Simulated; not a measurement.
**SrLiCO3F (built on the sites of a database entry of RbSrCO3F): phonon inputs changed**

Aim: a phonon run on SrLiCO3F (built on the sites of a database entry of RbSrCO3F) at the usual settings, then tests of other inputs against it.

Calculated with an electronic-structure code; DFT LDA, scalar-relativistic, plane waves, PAW.

This is a report of a sequence of runs, with most program output left out.

The structure was built from a prototype and need not be the compound's stable phase.

## (1) The starting structure

The structure is hexagonal, space group P-6m2 (No. 187). Conventional cell: a = 5.070 Å, b = 5.070 Å, c = 4.483 Å, α = 90.00°, β = 90.00°, γ = 120.00°. Li has 6 O at 2.78 Å nearest. Sr has 2 F at 2.24 Å and 6 O at 2.54 Å nearest. C has 3 O at 1.29 Å nearest. O has 1 C at 1.29 Å and 2 Sr at 2.54 Å nearest. F has 2 Sr at 2.24 Å nearest. Farther neighbours and most contacts between anions are not listed.

## (2) Linear response at the zone centre

The cell comes from relaxations at this level that are not shown. The zone centre comes first: it holds the modes that light can see, as far as symmetry allows. The response to a homogeneous field gives the Born charges and the dielectric tensor.

Contents of input.yaml:

```yaml
crystal:
  lattice:
    - [5.0695735358, 0.0, 0.0]
    - [-2.5347867679, 4.3903794684, 0.0]
    - [0.0, 0.0, 4.482625027]
  atoms:
    - { symbol: Li, position: [0.3333333333, 0.6666666667, 0.0] }
    - { symbol: Sr, position: [0.6666666667, 0.3333333333, 0.5] }
    - { symbol: C, position: [0.0, 0.0, 0.5] }
    - { symbol: O, position: [0.1465790464, 0.2931580929, 0.5] }
    - { symbol: O, position: [0.1465790464, 0.8534209536, 0.5] }
    - { symbol: O, position: [0.7068419071, 0.8534209536, 0.5] }
    - { symbol: F, position: [0.6666666667, 0.3333333333, 0.0] }
kpoints:
  mp_grid: { grid: [6, 6, 4] }
hamiltonian:
  xc: lda
scf:
  occupations: { method: fixed }
output:
  eigenvalues: true
phonons:
  method: dfpt
  dielectric: true
  rigid_motions: translations
```

Command:

```console
dft run input.yaml --threads 8 --pin off --max-ram 14336MiB --backend cpu --events-out ev --progress --plain --runs-dir out
```

Run time: 40 s. Hardware: 8 threads of Arm Neoverse V2, shared host; peak memory 1.2 GiB.

A gap read on the k-mesh alone can miss the band edges.

Numbers from this step:

| Item | Value |
| --- | --- |
| gap on the k-mesh | 3.431 eV |
| volume per atom | 14.25 Å³ |
| sum-rule residual before enforcement | 5.72e-5 eV/Å² |
| miss of the charge sum rule | 0.01130 e |
| estimated error of the dielectric tensor | 0.006329 |
| estimated error of the Born charges | 0.01658 e |
| point group | -6m2 |
| highest optical mode at the zone centre (no LO-TO term) | 1435 cm⁻¹ |
| lowest optical zone-centre mode | -280.1 cm⁻¹ |
| mean high-frequency dielectric constant | 2.398 |
| largest Born charge (third of the trace) | 2.355 e |
| top of the zone-centre spectrum with the field | 1517 cm⁻¹ |

Without the LO-TO term. Patterns of degenerate modes are one choice out of their space. The modes at Γ (shares of kinetic energy by element, %) (negative means imaginary):

| mode | frequency (cm⁻¹) | symmetry | Li % | Sr % | C % | O % | F % |
| --- | --- | --- | --- | --- | --- | --- | --- |
| 1 | -280.1 | A2'' | 82 | 1 | 4 | 14 | 0 |
| 2 | -178.7 | E' | 50 | 1 | 0 | 0 | 49 |
| 3 | -178.7 | E' | 50 | 1 | 0 | 0 | 49 |
| 4 | -78.1 | E'' | 0 | 0 | 0 | 100 | 0 |
| 5 | -78.1 | E'' | 0 | 0 | 0 | 100 | 0 |
| 6 | 0.0 | acoustic | 4 | 50 | 7 | 28 | 11 |
| 7 | 0.0 | acoustic | 4 | 50 | 7 | 28 | 11 |
| 8 | 0.0 | acoustic | 4 | 50 | 7 | 28 | 11 |
| 9 | 107.4 | E' | 45 | 7 | 1 | 7 | 40 |
| 10 | 107.4 | E' | 45 | 7 | 1 | 7 | 40 |
| 11 | 148.7 | A2'' | 14 | 33 | 10 | 37 | 5 |
| 12 | 232.7 | E' | 1 | 41 | 12 | 46 | 0 |
| 13 | 232.7 | E' | 1 | 41 | 12 | 46 | 0 |
| 14 | 276.7 | A2' | 0 | 0 | 0 | 100 | 0 |
| 15 | 479.9 | A2'' | 0 | 16 | 0 | 0 | 84 |
| 16 | 695.8 | E' | 0 | 0 | 6 | 94 | 0 |
| 17 | 695.8 | E' | 0 | 0 | 6 | 94 | 0 |
| 18 | 852.7 | A2'' | 0 | 0 | 79 | 21 | 0 |
| 19 | 1066.8 | A1' | 0 | 0 | 0 | 100 | 0 |
| 20 | 1435.3 | E' | 0 | 0 | 74 | 26 | 0 |
| 21 | 1435.3 | E' | 0 | 0 | 74 | 26 | 0 |

Displacements in mode 1 (-280.1 cm⁻¹), the largest set to 1:
```
Li1  0.00  0.00  1.00
Sr2  0.00  0.00  0.02
C3   0.00  0.00 -0.17
O4   0.00  0.00 -0.16
O5   0.00  0.00 -0.16
O6   0.00  0.00 -0.16
F7   0.00  0.00  0.02
```

Displacements in mode 20 (1435.3 cm⁻¹), the largest set to 1:
```
Li1 -0.06  0.00  0.00
Sr2  0.00  0.00  0.00
C3   1.00  0.00  0.00
O4  -0.06  0.00  0.00
O5  -0.33  0.15  0.00
O6  -0.33 -0.15  0.00
F7   0.00  0.00  0.00
```

Before it was imposed, the acoustic sum rule was missed by 5.7e-5 eV/Å² and the charge sum rule by 0.011 e. Small misses are needed for a sound result but don't prove that mesh and cutoff are converged. The lowest optical mode is imaginary, 280.1i cm⁻¹, so the energy falls along it.

## (3) The dispersion

Stability and thermal properties need the whole zone. Linear response on a 2×2×2 q mesh gives force constants as far as a supercell of that size would, and the tensors from the zone-centre run are typed in so that the long-range dipole term is interpolated apart.

input.yaml, the sections that differ from step 2:

```yaml
phonons:
  method: dfpt
  qmesh: [2, 2, 2]
  temperatures: { t_max: 1000, t_step: 50 }
  qpath:
    path:
      - [[0.0, 0.0, 0.0], [0.5, 0.0, 0.0], [0.33333333, 0.33333333, 0.0], [0.0, 0.0, 0.0], [0.0, 0.0, 0.5], [0.5, 0.0, 0.5], [0.33333333, 0.33333333, 0.5], [0.0, 0.0, 0.5]]
      - [[0.5, 0.0, 0.5], [0.5, 0.0, 0.0]]
      - [[0.33333333, 0.33333333, 0.5], [0.33333333, 0.33333333, 0.0]]
    npoints: 10
  non_analytic_term:
    high_frequency_dielectric_tensor: [[2.5349, 0.0, 0.0], [0.0, 2.5349, 0.0], [0.0, 0.0, 2.1246]]
    born_effective_charges:
      - { species: Li, tensor: [[1.2696, 0.0, 0.0], [0.0, 1.2696, 0.0], [0.0, 0.0, 1.3251]] }
      - { species: Sr, tensor: [[2.3552, 0.0, 0.0], [0.0, 2.3552, 0.0], [0.0, 0.0, 2.3542]] }
      - { species: C, tensor: [[2.9002, 0.0, 0.0], [0.0, 2.9002, 0.0], [0.0, 0.0, 0.1098]] }
      - { species: O, tensor: [[-1.4776, 0.0, 0.0], [0.0, -2.2949, 0.0], [0.0, 0.0, -0.6206]] }
      - { species: O, tensor: [[-2.0905, 0.3539, 0.0], [0.3539, -1.6819, 0.0], [0.0, 0.0, -0.6206]] }
      - { species: O, tensor: [[-2.0905, -0.3539, 0.0], [-0.3539, -1.6819, 0.0], [0.0, 0.0, -0.6206]] }
      - { species: F, tensor: [[-0.8664, 0.0, 0.0], [0.0, -0.8664, 0.0], [0.0, 0.0, -1.9273]] }
    source: "zone-centre run at this cell"
# crystal, kpoints, hamiltonian, scf, output: as in step 2
```

Run time: 70 s. Hardware: 8 threads; peak memory 0.84 GiB; 8.8 min of CPU time.

This step gave:

- sum-rule residual before enforcement: 5.06e-5 eV/Å²
- lowest frequency on the path: -282.1 cm⁻¹
- highest frequency on the path or at a solved wavevector: 1517 cm⁻¹
- lowest mode on the q mesh (acoustic modes at Γ apart): -281.8 cm⁻¹

Frequencies (cm⁻¹) solved at each irreducible wavevector; negative means imaginary. Frequencies by wavevector, by row:

| q in reciprocal lattice units | star | mode 1 | mode 2 | mode 3 | mode 4 | mode 19 | mode 20 | mode 21 |
| --- | --- | --- | --- | --- | --- | --- | --- | --- |
| 0 0 0 | 1 | -280.1 | -178.7 | -178.7 | -78.1 | 1067 | 1435 | 1435 |
| 0 0 -0.5 | 1 | -216.1 | -216.1 | -61.6 | -61.6 | 1067 | 1425 | 1425 |
| 0 -0.5 0 | 3 | -281.8 | -199.6 | -132.3 | -104.2 | 1060 | 1425 | 1512 |
| 0 -0.5 -0.5 | 3 | -242.3 | -216.2 | -196.6 | -137.3 | 1059 | 1416 | 1476 |

Symmetry leaves 4 wavevectors to solve. The lowest mode among them, the acoustic zeros apart, lies at q = (0, -0.5, 0) and is imaginary, 281.8i cm⁻¹, so the energy falls along it.

## (4) Test: a supercell key

The change under test: a supercell key. Against the base run the input also has no typed dielectric and Born tensors, no q mesh and a cap on SCF iterations.

input.yaml, the sections that differ from step 3:

```yaml
scf:
  occupations: { method: fixed }
  max_iter: 60
phonons:
  method: dfpt
  supercell: [2, 2, 2]
# crystal, kpoints, hamiltonian, output: as in step 3
```

The job ended after 0.02 s (8 threads; peak memory 0.031 GiB).

The program refused the input before any cycle.

The program's message: “Error: invalid value for `phonons.supercell`: set with method: dfpt — a finite-displacement knob: the key is read under method: fd alone, which displaces atoms in that supercell; dfpt displaces nothin …”

The fault put into the input: a supercell asked of linear response.

## (5) Test: Fermi-Dirac smearing 0.025 eV

The change under test: Fermi-Dirac smearing 0.025 eV. Smearing changes how the states near the Fermi level or the gap screen a displacement. Against the base run the input also has no typed dielectric and Born tensors.

input.yaml, the sections that differ from step 4:

```yaml
scf:
  occupations: { method: fermi_dirac, width: 0.025 }
phonons:
  method: dfpt
  qmesh: [2, 2, 2]
  temperatures: { t_max: 1000, t_step: 50 }
  qpath:
    path:
      - [[0.0, 0.0, 0.0], [0.5, 0.0, 0.0], [0.33333333, 0.33333333, 0.0], [0.0, 0.0, 0.0], [0.0, 0.0, 0.5], [0.5, 0.0, 0.5], [0.33333333, 0.33333333, 0.5], [0.0, 0.0, 0.5]]
      - [[0.5, 0.0, 0.5], [0.5, 0.0, 0.0]]
      - [[0.33333333, 0.33333333, 0.5], [0.33333333, 0.33333333, 0.0]]
    npoints: 10
# crystal, kpoints, hamiltonian, output: as in step 4
```

Wall time 78 s (8 threads); peak memory 0.89 GiB.

Numbers from this step:

```
sum-rule residual before enforcement     : 8.47e-5 eV/Å²
miss of the charge sum rule              : 4.93e-5 e
largest Born charge (third of the trace) : 2.354 e
```

Frequencies (cm⁻¹) solved at each irreducible wavevector; negative means imaginary. Frequencies by wavevector, by row:

| q in reciprocal lattice units | star | mode 1 | mode 2 | mode 3 | mode 4 | mode 19 | mode 20 | mode 21 |
| --- | --- | --- | --- | --- | --- | --- | --- | --- |
| 0 0 0 | 1 | -280.1 | -178.7 | -178.7 | -78.1 | 1067 | 1435 | 1435 |
| 0 0 -0.5 | 1 | -216.1 | -216.1 | -61.6 | -61.6 | 1067 | 1425 | 1425 |
| 0 -0.5 0 | 3 | -281.8 | -199.6 | -132.3 | -104.2 | 1060 | 1425 | 1512 |
| 0 -0.5 -0.5 | 3 | -242.3 | -216.2 | -196.6 | -137.3 | 1059 | 1416 | 1476 |

Without the LO-TO term. Patterns of degenerate modes are one choice out of their space. Modes at Γ, with each element's share of the kinetic energy (negative means imaginary):

(Unchanged from step 2.)

With Fermi-Dirac smearing 0.025 eV the modes on the same q mesh, paired by rank, move by less than 0.1 cm⁻¹. The gap is many times the width, so the smearing changes the occupations by next to nothing.

## (6) What came out

```yaml
highest_optical_mode_at_the_zone_centre_no_lo_to_term_base: 1435 cm⁻¹
lowest_optical_zone_centre_mode_base: -280 cm⁻¹
highest_optical_mode_at_the_zone_centre_no_lo_to_term_fermi_dirac_smearing_0p025_ev: 1435 cm⁻¹
lowest_optical_zone_centre_mode_fermi_dirac_smearing_0p025_ev: -280 cm⁻¹
```

With a supercell key the run was refused at the start: a supercell asked of linear response. With Fermi-Dirac smearing 0.025 eV the modes on the same q mesh, paired by rank, move by less than 0.1 cm⁻¹. The gap is many times the width, so the smearing changes the occupations by next to nothing. The base run itself has imaginary modes: it ran to its end, but the structure is not a minimum. The q mesh stands for a supercell only 9.0 Å across, so branches between the solved wavevectors are rough. The program warns that the interpolation holds no quadrupole term, so branches close to Γ can be off in this crystal. The starting cell was built on a prototype and not taken from a measurement, so the phase need not exist. These are harmonic frequencies at zero temperature: anharmonic shifts, linewidths and thermal expansion are left out.

[Logs are printed without paths, hosts, clocks, repeated set-up lines and the standing remarks that a program may print on its own settings, such as how far it seeks lower states.]

[Hosts, paths, dates, database ids (printed as entryN), source tags and the programs' standing remarks are cut or masked in the printed files.]
